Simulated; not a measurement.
# A GaAs/AlAs heterostructure: alignment and tunnelling, part 5 of 5

Is the second crystal in GaAs/AlAs a barrier for electrons, for holes, or both? The lead is GaAs zinc blende(001) and the layer set into it AlAs zinc blende(001), on a common net of side 4.052 Å (-0.3 % and +0.0 % against typed lattice constants near PBE's). Layer spacings come from each crystal relaxed along the normal on that net, and the joins take bond lengths estimated from both crystals. The first steps treat the bulk crystals alone. PBEsol has lattice constants of its own, so the true strain differs. A measured valence offset exists (0.57 eV, GaAs higher) and is compared at the end.

PBEsol DFT, plane waves, PAW files (the session's first sound run).

So far. Step 14 (T(E) with relaxed joins, stack GaAs 12 / AlAs 8 …): At the listed wavevectors the lead's channels close after -0.22 eV and open again at +0.08 eV (grid energies). At +0.28 eV, 0.2 eV over the upper of these grid energies, the mean transmission is 0.30, and at -0.42 eV it is 0.48. In the worse lead the potential repeats within 1.3 meV, which the program lets pass. Step 15 (Band offsets on the relaxed joins): The valence offset is -0.50 eV.

### 16. A repeat with changed settings: scf.n_extra_bands = 16

This step: PBEsol DFT, plane waves, PAW files; ballistic transmission by layer matching, the first crystal as both leads; changed: scf.n_extra_bands = 16.

System of this step: GaAs (12) / AlAs (2). The cell holds 14 atoms: 7 As, 6 Ga and 1 Al. Cell: a = 4.052 Å, b = 4.052 Å, c = 19.771 Å, α = 84.1°, β = 84.1°, γ = 90.0°. Regions: 0: GaAs, 12 atoms (6 As and 6 Ga); 1: AlAs, 2 atoms (1 As and 1 Al). The structure's axis is c.

This run repeats an earlier one, its twin (the barrier run, GaAs 12 / AlAs 2), with one setting changed (scf.n_extra_bands; files written aside). It is meant to test whether the numerical route changes the result or only the time. Where the input is shown as a difference, that is against the step before, not the twin.

Contents of input.yaml:

```yaml
crystal:
  lattice:
    - [4.052, 0.0, 0.0]
    - [0.0, 4.052, 0.0]
    - [2.026, 2.026, 19.562188289]
  atoms:
    - { symbol: As, position: [0.5, 0.0, 0.0] }
    - { symbol: Ga, position: [0.4643118566, 0.4643118566, 0.0713762868] }
    - { symbol: As, position: [-0.0713762868, 0.4286237132, 0.1427525736] }
    - { symbol: Ga, position: [-0.1070644302, -0.1070644302, 0.2141288604] }
    - { symbol: As, position: [0.3572474264, -0.1427525736, 0.2855051472] }
    - { symbol: Ga, position: [0.321559283, 0.321559283, 0.356881434] }
    - { symbol: As, position: [-0.2141288604, 0.2858711396, 0.4282577208] }
    - { symbol: Ga, position: [-0.2498170038, -0.2498170038, 0.4996340076] }
    - { symbol: As, position: [0.2144948528, -0.2855051472, 0.5710102944] }
    - { symbol: Ga, position: [0.1788067094, 0.1788067094, 0.6423865812] }
    - { symbol: As, position: [-0.356881434, 0.143118566, 0.713762868] }
    - { symbol: Ga, position: [-0.3925695774, -0.3925695774, 0.7851391548] }
    - { symbol: As, position: [0.0714261619, -0.4285738381, 0.8571476763] }
    - { symbol: Al, position: [0.0355546237, 0.0355546237, 0.9288907526] }
kpoints:
  mp_grid: { grid: [6, 6, 1] }
scf:
  occupations: { method: fermi_dirac, width: 0.02585 }
  max_iter: 120
  n_extra_bands: 16
hamiltonian:
  xc: pbesol
output:
  eigenvalues: true
  transmission:
    leads: [[5, 7]]
    kpoints: [[0.0, 0.0]]
    e_range: [-1.62, 2.08]
    de: 0.05
  write_potential: true
  write_density: true
  volumetric_format: npy
```

The run is started by

```
$ dft run input.yaml --threads 4 --pin off --max-ram 16384MiB --backend cpu --events-out ev --progress --plain --runs-dir out
```

Numbers of over 12 decimals in the logs are rounded to 6 here.

The log of the run:

```text
[...]
Crystal: 14 atoms, lattice volume = 321.186 Å³
Basis set: ecut = 420 eV, 6285 PW (Γ)
Bands: 109, of which v1, the nominal top of the filled ones, is band 93 counted from 1 (92 counted from 0)
Symmetry: 1 space group operations
k-points: 20 of 36 (time reversal used)
[...]
SCF iter   1: F=—  HF=-56679.517722 eV  |F-HF|=—  |Δ(HF+E_count)|=         —  Δρ=3.09e-3  dr2=5.22e-2  ethr=1.77e-3  ⟨swp⟩=6.0  Hψ=7703  notcnv=0  defer=14
[...]
SCF iter   8: F=-56679.494713 eV  HF=-56679.494713 eV  |F-HF|=5.92e-8  |Δ(HF+E_count)|=   3.91e-7  Δρ=4.33e-6  dr2=6.09e-8  ethr=5.38e-11  ⟨swp⟩=7.1  Hψ=8111  notcnv=0
SCF 1 converged in 8 iterations: F = -56679.494713 eV  dr2 = 6.09e-8
[...]
transmission: 4 of 25 steps passed
transmission: 12 of 25 steps passed
transmission: 20 of 25 steps passed
transmission: 25 of 25 steps passed
SCF converged after 8 iterations
Free energy (F): -56679.494713 eV
[...]
Internal energy: -56679.494708 eV  (E = F + TS)
E sigma→0 (E₀):  -56679.494710 eV
Entropy (-TS):   -0.000006 eV (-0.000 meV/atom)
Fermi energy:    7.895881 eV
[...]
--- Band table (eV; the first three rows and the last of 20) ---
  k-point 0: bands = [... 89 lower, 6.8180, 7.5628, 7.5630, 7.6768, 8.1143, 8.7834, 8.9035, 9.1923, ... 12 higher]
  k-point 1: bands = [... 89 lower, 6.9034, 7.0407, 7.1390, 7.4380, 9.1808, 9.2992, 9.3795, 9.4699, ... 12 higher]
  k-point 2: bands = [... 89 lower, 6.6372, 6.8148, 6.8195, 7.0208, 8.8048, 9.1390, 9.4153, 9.6944, ... 12 higher]
  k-point 19: bands = [... 89 lower, 4.9080, 4.9260, 5.0833, 5.0969, 9.0168, 9.2862, 9.3542, 9.5045, ... 12 higher]
--- Transmission ---
  basis      : 145 plane waves across, 25 finite elements along
  points     : 1, as listed
[...]
channels       : 0.000000e0 a spin
[...]
slowest decay  : 0.0149 /Å at (0.0000, 0.0000)
  junction   : crystal 0 to crystal 0, 10.47 to 27.24 Å
    transmission   : 0.000000e0 a spin
[...]
```

Elapsed: 33 s, on 4 threads of Arm Neoverse V1, shared host; peak memory 1.2 GiB; 2.1 min of CPU time.

Numbers from this step:

- free energy: -56679.4947 eV
- Fermi energy: 7.896 eV
- potential step in the lower lead: 0.4 meV

One spin. The transmission, mean over the listed wavevectors by energy, zero at the Fermi level:

energy (eV), transmission, mean over the listed wavevectors and a bar:
```
    -1.62       2.83 ##############################
    -1.47       2.83 ##############################
    -1.37       2.83 ##############################
    -1.22       2.82 ##############################
    -1.12       2.81 ##############################
    -0.97       2.79 ##############################
    -0.87       2.78 #############################
    -0.72       2.74 #############################
    -0.62       2.70 #############################
    -0.47       2.56 ###########################
    -0.32       1.93 ####################
    -0.22       0.92 ##########
    -0.07       0.00 
    -0.02       0.00 
     0.03       0.00 
     0.18       0.88 #########
     0.28       0.91 ##########
     0.43       0.93 ##########
     0.53       0.93 ##########
     0.63       0.93 ##########
     0.68       0.93 ##########
     0.78       0.92 ##########
     0.93       0.94 ##########
     1.08       1.54 ################
     1.18       1.80 ###################
     1.33       2.33 #########################
     1.43       2.40 #########################
     1.58       2.45 ##########################
     1.68       2.46 ##########################
     1.73       2.47 ##########################
     1.83       2.45 ##########################
     1.93       2.41 ##########################
     2.08       2.20 #######################
```

The mean transmission between -1.62 and +2.08 eV is 1.89 against 1.89 in the twin: no change within 1 %.

### 17. Results

```json
{"valence-band offset (barrier less lead)": "-0.499 eV", "conduction-band offset (barrier less lead)": "0.496 eV", "valence-band offset, relaxed joins": "-0.502 eV", "conduction-band offset, relaxed joins": "0.493 eV"}
```

What this shows: On joins as laid the valence offset is -0.50 eV and the conduction offset +0.50 eV. The second crystal's gap straddles the lead's (type I), so it is a barrier for electrons and for holes. The offsets join the lowest edges, whatever their valley, so carriers of one wavevector can meet a higher barrier. On relaxed joins the offsets are -0.50 and +0.49 eV, of the same type. Experiment puts the valence edge of GaAs 0.57 ± 0.01 eV above that of AlAs (ballistic carrier spectroscopy, as the slope over an AlGaAs series; Bandgap and Band Offsets Determination of Semiconductor Heterostructures using Three-terminal Ballistic Carrier Spectroscopy, 2009). This run gives +0.50 eV, within 0.1 eV of it. Strain and layer thickness needn't match the sample's. A semilocal functional narrows gaps, and that error enters the offsets. The transmission is the mean over the listed wavevectors alone, without spin-orbit coupling.

[Logs are printed without paths, hosts, clocks, repeated set-up lines and the standing remarks that a program may print on its own settings, such as how far it seeks lower states.]

[Hosts, paths, dates, database ids (printed as entryN), source tags and the programs' standing remarks are cut or masked in the printed files.]
